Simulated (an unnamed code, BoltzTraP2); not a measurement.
# Band extrema and thermoelectric coefficients of K3SeI (invented, antiperovskite type), part 2 of 3

Aim: where do the bands of K3SeI (invented, antiperovskite type) have their extrema, how heavy are electrons and holes, and what Seebeck coefficient follows?

unnamed code; DFT PBE, scalar-relativistic, plane waves, PAW.

So far, gap on the ground-state mesh (eV): step 2 (a first look on a coarse mesh) 1.58; step 3 (relaxing cell and atoms, smearing width 0.02 eV) 1.70. The relaxed cell has a = 6.237 Å (conventional setting).

**5. Tighter thresholds**

The runs that follow take small differences, which need a base closer to rest than an ordinary relaxation gives.

The input, input.yaml:

```yaml
crystal:
  lattice:
    - [6.237098625, 0.0, 0.0]
    - [0.0, 6.237098625, 0.0]
    - [0.0, 0.0, 6.237098625]
  atoms:
    - { symbol: I, position: [0.0, 0.0, 0.0] }
    - { symbol: Se, position: [0.5, 0.5, 0.5] }
    - { symbol: K, position: [0.5, 0.5, 0.0] }
    - { symbol: K, position: [0.5, 0.0, 0.5] }
    - { symbol: K, position: [0.0, 0.5, 0.5] }
kpoints:
  mp_grid: { grid: [6, 6, 6] }
hamiltonian:
  xc: pbe
scf:
  occupations: { method: fixed }
output:
  forces: true
  stress: true
  eigenvalues: true
  write_density: true
  write_potential: true
  elf: true
  volumetric_format: npy
relax:
  adjacent_minimum: "off"
  f_tol: 0.001
  max_steps: 60
  cell: { stress_tol: 0.01 }
```

Launch:

```bash
> dft run input.yaml --threads 4 --pin off --max-ram 9216MiB --backend cpu --events-out ev --progress --plain --runs-dir out
```

Numbers of over 12 decimals in the logs are rounded to 6 here.

Output:

```text
[...]
Crystal: 5 atoms, lattice volume = 242.632 Å³
Basis set: ecut = 420 eV, 4729 PW (Γ), exchange–correlation on 90×90×90 points (8 copies of the dense FFT grid, shifted against one another)
Bands: 36, of which v1, the nominal top of the filled ones, is band 30 counted from 1 (29 counted from 0)
Symmetry: 48 space group operations
[...]
k-points: 20 of 216
[...]
SCF iter   1: F=—  HF=-17601.180030 eV  |F-HF|=—  |Δ(HF+E_count)|=         —  Δρ=1.22e-3  dr2=1.39e-2  ethr=1.77e-3  ⟨swp⟩=5.7  Hψ=2732  notcnv=0  defer=65
[...]
SCF iter   6: F=-17601.175642 eV  HF=-17601.175642 eV  |F-HF|=5.77e-8  |Δ(HF+E_count)|=   2.99e-6  Δρ=3.68e-6  dr2=3.33e-8  ethr=1.67e-10  ⟨swp⟩=16.9  Hψ=6427  notcnv=0
SCF 1 converged in 6 iterations: F = -17601.175642 eV  dr2 = 3.33e-8
[...]
relax step   1: F+E_penalty+E_count = -17601.17564193 eV  Δ(F+E_penalty+E_count) = +0.000e0 eV  max|allowed force component| = 3.203e-29 eV/Å  Δτ_max = 0.0000 Å  P = -0.009 GPa  Ω = 242.632 Å³  (6 SCF iters, dr2 threshold 1.00e-7 eV, accepted)
[...]
SCF iter   6: F=-17601.175642 eV  HF=-17601.175642 eV  |F-HF|=7.28e-12  |Δ(HF+E_count)|=  1.24e-10  Δρ=1.76e-8  dr2=1.02e-12  ethr=1.00e-12  ⟨swp⟩=14.2  Hψ=4856  notcnv=0
SCF 2 converged in 6 iterations: F = -17601.175642 eV  dr2 = 1.02e-12
relax step   2: F+E_penalty+E_count = -17601.17564195 eV  Δ(F+E_penalty+E_count) = -1.099e-8 eV  max|allowed force component| = 3.134e-29 eV/Å  Δτ_max = 0.0000 Å  P = -0.009 GPa  Ω = 242.632 Å³  stress off target by 8.98e-3 GPa  SCF on the basis re-selected at this cell (its energy is not comparable with the rows above)  (6 SCF iters)
[...]
SCF converged after 6 iterations
Free energy (F): -17601.175642 eV
[...]
Internal energy: -17601.175642 eV  (E = F + TS)
E sigma→0 (E₀):  -17601.175642 eV
Fermi energy:    2.137794 eV
[...]
--- Stress (GPa, compression-positive) ---
       -0.008980       0.000000       0.000000
        0.000000      -0.008980       0.000000
        0.000000       0.000000      -0.008980
  P = ⅓ Tr σ = -0.0090 GPa (-0.090 kbar)
--- Band table (eV; the first three rows and the last of 20) ---
  k-point 0: bands = [... 26 lower, 0.5649, 2.1378, 2.1378, 2.1378, 3.8422, 5.7104, 5.7104, 6.7135, ... 2 higher]
  k-point 1: bands = [... 26 lower, 0.5675, 1.9302, 2.1130, 2.1130, 4.1145, 5.8295, 5.8560, 6.7905, ... 2 higher]
  k-point 2: bands = [... 26 lower, 0.5727, 1.5885, 2.0646, 2.0646, 4.7168, 5.9815, 6.1404, 6.9972, ... 2 higher]
  k-point 19: bands = [... 26 lower, 0.4493, 1.3758, 1.3758, 1.3758, 6.4535, 6.4535, 6.4535, 6.8105, ... 2 higher]
--- Relaxed structure (1 steps of the walk, 1 accepted, 1 SCFs on fresh bases) ---
[...]
cell:  # Å, volume = 242.6319 Å³
    - [6.237098625, 0.0, 0.0]
    - [0.0, 6.237098625, 0.0]
    - [0.0, 0.0, 6.237098625]
  atoms:
    - { symbol: I, position: [0.0, 0.0, 0.0] }
    - { symbol: Se, position: [0.5, 0.5, 0.5] }
    - { symbol: K, position: [0.5, 0.5, 0.0] }
    - { symbol: K, position: [0.5, 0.0, 0.5] }
    - { symbol: K, position: [0.0, 0.5, 0.5] }
```

It took 5.7 s on 4 threads of Arm Neoverse V2, shared host; peak memory 0.65 GiB; 22 s of CPU time.

Little changed from the start: no atom moved by 0.005 Å and no cell edge by 0.1 %.

This step gave:

- pressure: -0.008980 GPa

Electrostatic potential energy in the ac plane at fractional y = 0.500, with atoms of Se and K within 0.2 Å of it. With pseudopotentials it is smooth inside the atoms' cores, unlike the true potential.

Ten even steps from '0' (-43 eV) to '9' (6 eV), each cell a mean:
```
99999861003799999
99999985336899999
99999998788999999
99999999999999999
99999999999999999
78999998789999987
24799985556999863
01689966875899830
00589966885799730
03799975665899851
57899997668999986
88999999999999998
99999999999999999
99999999889999999
99999987567999999
99999873014899999
99999850002799999
```
Columns run along a (6.2 Å; values clipped at the 3rd and 97th percentile), rows up along c (6.2 Å). Atoms in or near the plane, at fractional coordinates: Se at (0.50, 0.50), K at (0.50, 0.00), K at (0.00, 0.50).

ELF in the ac plane at fractional y = 0.500, with atoms of Se and K within 0.2 Å of it. It is the smooth field of the valence electrons, not physical close to the nuclei.

Values, 9 rows by 16 columns, each cell a mean:
```
0.00 0.00 0.00 0.01 0.08 0.49 0.81 0.83 0.80 0.85 0.69 0.25 0.02 0.00 0.00 0.00
0.01 0.00 0.01 0.02 0.04 0.08 0.19 0.32 0.35 0.26 0.12 0.05 0.03 0.01 0.00 0.01
0.39 0.26 0.06 0.05 0.35 0.56 0.59 0.59 0.59 0.59 0.58 0.49 0.16 0.03 0.15 0.34
0.83 0.82 0.49 0.07 0.42 0.77 0.79 0.68 0.63 0.75 0.80 0.68 0.15 0.20 0.73 0.84
0.68 0.86 0.71 0.11 0.41 0.78 0.75 0.37 0.22 0.60 0.80 0.69 0.14 0.36 0.86 0.78
0.81 0.73 0.34 0.06 0.42 0.76 0.79 0.76 0.74 0.79 0.79 0.66 0.16 0.13 0.58 0.79
0.19 0.11 0.02 0.05 0.26 0.38 0.39 0.39 0.39 0.39 0.39 0.34 0.14 0.02 0.05 0.16
0.00 0.00 0.01 0.01 0.03 0.13 0.37 0.53 0.57 0.47 0.24 0.06 0.02 0.01 0.00 0.00
0.00 0.00 0.00 0.01 0.12 0.60 0.86 0.80 0.72 0.86 0.78 0.34 0.03 0.00 0.00 0.00
```
Columns run along a (6.2 Å), rows up along c (6.2 Å). Atoms in or near the plane, at fractional coordinates: Se at (0.50, 0.50), K at (0.50, 0.00), K at (0.00, 0.50).

Valence density in the ac plane at fractional y = 0.500, with atoms of Se and K within 0.2 Å of it. It is the smooth field of the valence electrons, not physical close to the nuclei.

Ten steps, logarithmic in the rise over the least value, from '0' (0 e/Å³) to '9' (33 e/Å³), each cell a mean:
```
00000024554100000
00000013432000000
00000001110000000
00000000000000000
00000000110000000
11000011221000001
43100123542100024
54210126874210135
55310136985210145
54200124663100134
32100012322100012
00000001111000000
00000000000000000
00000000110000000
00000012321000000
00000024543100000
00000035554100000
```
Columns run along a (6.2 Å), rows up along c (6.2 Å). Atoms in or near the plane, at fractional coordinates: Se at (0.50, 0.50), K at (0.50, 0.00), K at (0.00, 0.50).

**6. Bands over the whole zone**

Transport needs the bands over the whole zone. They are solved at fixed density on 8×8×8 points, with empty bands.

input.yaml, the sections that differ from step 5:

```yaml
kpoints:
  mp_grid: { grid: [6, 6, 6] }
  band_path:
    path:
      - [[0.0, 0.0, 0.0], [0.0, 0.5, 0.0], [0.5, 0.5, 0.0], [0.0, 0.0, 0.0], [0.5, 0.5, 0.5], [0.0, 0.5, 0.0]]
      - [[0.5, 0.5, 0.5], [0.5, 0.5, 0.0]]
    npoints: 8
scf:
  occupations: { method: gaussian, width: 0.01 }
  n_extra_bands: 11
output:
  eigenvalues: true
  boltztrap: { nscf_kmesh: [8, 8, 8] }
checkpoint:
  read: start.run
  write: ck
  compress: false
  write_wavefunctions: false
  write_every: 100000
# crystal, hamiltonian: as in step 5
# relax: removed
```

Output:

```text
Warning: checkpoint.read: basis.xc_grid differs: saved 2, current 1 (points along each axis for each point of the dense box; where the key is left out runs that use forces, runs that use the stress, dielectric runs by a finite field, finite-displacement phonons, runs of phonons.displacement_patterns under a GGA or a meta-GGA, phonons by method: dfpt, dielectric runs by the response, runs on support functions, runs on [...]
[...]
Crystal: 5 atoms, lattice volume = 242.632 Å³
Basis set: ecut = 420 eV, 4729 PW (Γ)
Bands: 41, of which v1, the nominal top of the filled ones, is band 30 counted from 1 (29 counted from 0)
Symmetry: 48 space group operations
[...]
k-points: 20 of 216
[...]
SCF iter   1: F=—  HF=-17601.175760 eV  |F-HF|=—  |Δ(HF+E_count)|=         —  Δρ=1.32e-6  dr2=2.26e-9  ethr=2.15e-7  ⟨swp⟩=5.8  Hψ=6857  notcnv=0  defer=2
eigensolver tolerance schedule: the retry pair's looser diagonalisation over-reported the residual by 57049.54 of it (diagonalisation noise at an unbounded share of the residual, at the tolerance the schedule requests for it); recorded, not acted on — ethr = c·dr2/N_el stays at c = 1.0e-1
[...]
SCF iter   2: F=—  HF=-17601.175708 eV  |F-HF|=—  |Δ(HF+E_count)|=   5.25e-5  Δρ=6.41e-7  dr2=3.44e-10  ethr=3.77e-12  ⟨swp⟩=10.2  Hψ=3885  notcnv=0
SCF iter   3: F=-17601.175708 eV  HF=-17601.175708 eV  |F-HF|=1.06e-9  |Δ(HF+E_count)|=   2.96e-9  Δρ=3.34e-7  dr2=1.02e-10  ethr=1.00e-12  ⟨swp⟩=1.0  Hψ=2000  notcnv=0
SCF 1 converged in 3 iterations: F = -17601.175708 eV  dr2 = 1.02e-10
[...]
NSCF: frozen V_eff on 50 k-points
[...]
SCF converged after 3 iterations
Free energy (F): -17601.175708 eV
[...]
Internal energy: -17601.175708 eV  (E = F + TS)
E sigma→0 (E₀):  -17601.175708 eV
Fermi energy:    2.990078 eV
[...]
--- Band table (eV; the first three rows and the last of 20) ---
  k-point 0: bands = [... 26 lower, 0.5649, 2.1378, 2.1378, 2.1378, 3.8422, 5.7105, 5.7105, 6.7135, ... 7 higher]
  k-point 1: bands = [... 26 lower, 0.5675, 1.9303, 2.1131, 2.1131, 4.1145, 5.8296, 5.8562, 6.7905, ... 7 higher]
  k-point 2: bands = [... 26 lower, 0.5727, 1.5885, 2.0647, 2.0647, 4.7169, 5.9816, 6.1405, 6.9972, ... 7 higher]
  k-point 19: bands = [... 26 lower, 0.4493, 1.3759, 1.3759, 1.3759, 6.4535, 6.4535, 6.4535, 6.8105, ... 7 higher]
```

The job ended after 7.7 s (4 threads; peak memory 0.63 GiB; 29 s of CPU time).

Numbers from this step:

| Item | Value |
| --- | --- |
| free energy | -17601.1757 eV |

Electronic bands along the path, in eV, zero at the Fermi level of the run; v1 is the highest filled band, c1 the lowest empty one:

```csv
point,v4,v3,v2,v1,c1,c2,c3,c4
Γ,-2.42,-0.85,-0.85,-0.85,0.85,2.72,2.72,3.72
halfway,-2.42,-1.24,-0.90,-0.90,1.40,2.98,2.98,3.89
X,-2.42,-1.55,-0.95,-0.95,2.24,2.72,3.38,4.17
halfway,-2.42,-1.48,-1.22,-0.97,2.46,2.81,3.61,4.00
M,-2.42,-1.44,-1.44,-0.99,2.69,2.82,3.85,3.85
halfway,-2.42,-1.27,-1.17,-0.94,1.78,3.12,3.30,3.82
Γ,-2.42,-0.85,-0.85,-0.85,0.85,2.72,2.72,3.72
halfway,-2.51,-1.25,-1.24,-1.24,2.13,3.47,3.47,3.73
R,-2.54,-1.61,-1.61,-1.61,3.46,3.46,3.46,3.82
halfway,-2.48,-1.50,-1.30,-1.24,2.76,3.01,3.77,3.83
X,-2.42,-1.55,-0.95,-0.95,2.24,2.72,3.38,4.17
jump to R,-2.54,-1.61,-1.61,-1.61,3.46,3.46,3.46,3.82
halfway,-2.48,-1.52,-1.52,-1.32,3.09,3.17,3.62,3.62
M,-2.42,-1.44,-1.44,-0.99,2.69,2.82,3.85,3.85
```

The path shows a direct gap of 1.70 eV (valence top at Γ, conduction bottom at Γ).

**7. Curvature at the band edges**

Central differences along 13 directions give the curvature at each extremum. Two step lengths are used, which the caption names.

input.yaml, the sections that differ from step 6:

```yaml
kpoints:
  mp_grid: { grid: [6, 6, 6] }
output:
  eigenvalues: true
  eigenstates:
    kpoints:
      - [0.0, 0.0, 0.0]
      - [0.007941321, 0.0, 0.0]
      - [0.0, 0.007941321, 0.0]
      - [0.0, 0.0, 0.007941321]
      - [0.005615362, 0.005615362, 0.0]
      - [0.005615362, -0.005615362, 0.0]
      - [0.005615362, 0.0, 0.005615362]
      - [0.005615362, 0.0, -0.005615362]
      [... 98 more points cut here ...]
# crystal, hamiltonian, scf, checkpoint: as in step 6
```

Output:

```text
[...]
Crystal: 5 atoms, lattice volume = 242.632 Å³
Basis set: ecut = 420 eV, 4729 PW (Γ)
Bands: 41, of which v1, the nominal top of the filled ones, is band 30 counted from 1 (29 counted from 0)
Symmetry: 48 space group operations
[...]
k-points: 20 of 216
[...]
SCF iter   3: F=-17601.175708 eV  HF=-17601.175708 eV  |F-HF|=1.06e-9  |Δ(HF+E_count)|=   2.96e-9  Δρ=3.34e-7  dr2=1.02e-10  ethr=1.00e-12  ⟨swp⟩=1.0  Hψ=2000  notcnv=0
SCF 1 converged in 3 iterations: F = -17601.175708 eV  dr2 = 1.02e-10
[...]
SCF converged after 3 iterations
Free energy (F): -17601.175708 eV
[...]
Internal energy: -17601.175708 eV  (E = F + TS)
E sigma→0 (E₀):  -17601.175708 eV
Fermi energy:    2.990078 eV
[...]
--- Band table (eV; the first three rows and the last of 20) ---
  k-point 0: bands = [... 26 lower, 0.5649, 2.1378, 2.1378, 2.1378, 3.8422, 5.7105, 5.7105, 6.7135, ... 7 higher]
  k-point 1: bands = [... 26 lower, 0.5675, 1.9303, 2.1131, 2.1131, 4.1145, 5.8296, 5.8562, 6.7905, ... 7 higher]
  k-point 2: bands = [... 26 lower, 0.5727, 1.5885, 2.0647, 2.0647, 4.7169, 5.9816, 6.1405, 6.9972, ... 7 higher]
  k-point 19: bands = [... 26 lower, 0.4493, 1.3759, 1.3759, 1.3759, 6.4535, 6.4535, 6.4535, 6.8105, ... 7 higher]
```

Run time: 12 s. Hardware: 4 threads; peak memory 0.82 GiB; 48 s of CPU time.

This step gave:

```yaml
gap: 1.704 eV
least_direct_gap_at_the_extrema: 1.704 eV
```

Principal masses from central differences at 0.008 and 0.03 1/Å; none where several bands meet, where no mass tensor could be fitted or where the gap at the point is too small for a parabola. Band extrema:

```csv
band,point,k1,k2,k3,valleys in the zone,degeneracy,E - E_VBM (eV),direct gap there (eV),m1 (m_e),m2 (m_e),m3 (m_e),DOS mass of one valley (m_e),conductivity mass (m_e),non-parabolicity (1/eV)
conduction,Γ,0,0,0,1,1,1.704,1.704,0.351,0.351,0.351,0.351,0.351,-
valence,Γ,0,0,0,1,3,0,1.704,-,-,-,-,-,-
```

Cartesian directions of the cell. Directional masses, by row:

```csv
band,point,branch from the edge,offset from the edge (eV),m along 100 (m_e),m along 010 (m_e),m along 001 (m_e),m along 110 (m_e),m along 101 (m_e),m along 011 (m_e),m along 111 (m_e)
conduction,Γ,1,0,0.351,0.351,0.351,0.351,0.351,0.351,0.351
valence,Γ,1,0,3.93,3.93,3.93,3.93,3.93,3.93,1.46
valence,Γ,2,0,3.93,3.93,3.93,1.11,1.11,1.11,1.46
valence,Γ,3,0,0.43,0.43,0.43,0.595,0.595,0.595,0.688
```

Band alignment, in eV, zero at the valence-band maximum:

```csv
,energy (eV)
conduction Γ,1.70
valence Γ,0.00
valence Γ,0.00
valence Γ,0.00
```

The refined gap is 1.704 eV, within a few meV of the value on the ground-state mesh. The valence top is threefold here, which spin–orbit coupling would split.

[end of part 2 of 3]

[Launcher and loader lines and one remark on files are left out of these logs.]

[Logs are printed without paths, hosts, clocks, repeated set-up lines and the standing remarks that a program may print on its own settings, such as how far it seeks lower states.]

[Hosts, paths, dates, database ids (printed as entryN), source tags and the programs' standing remarks are cut or masked in the printed files.]
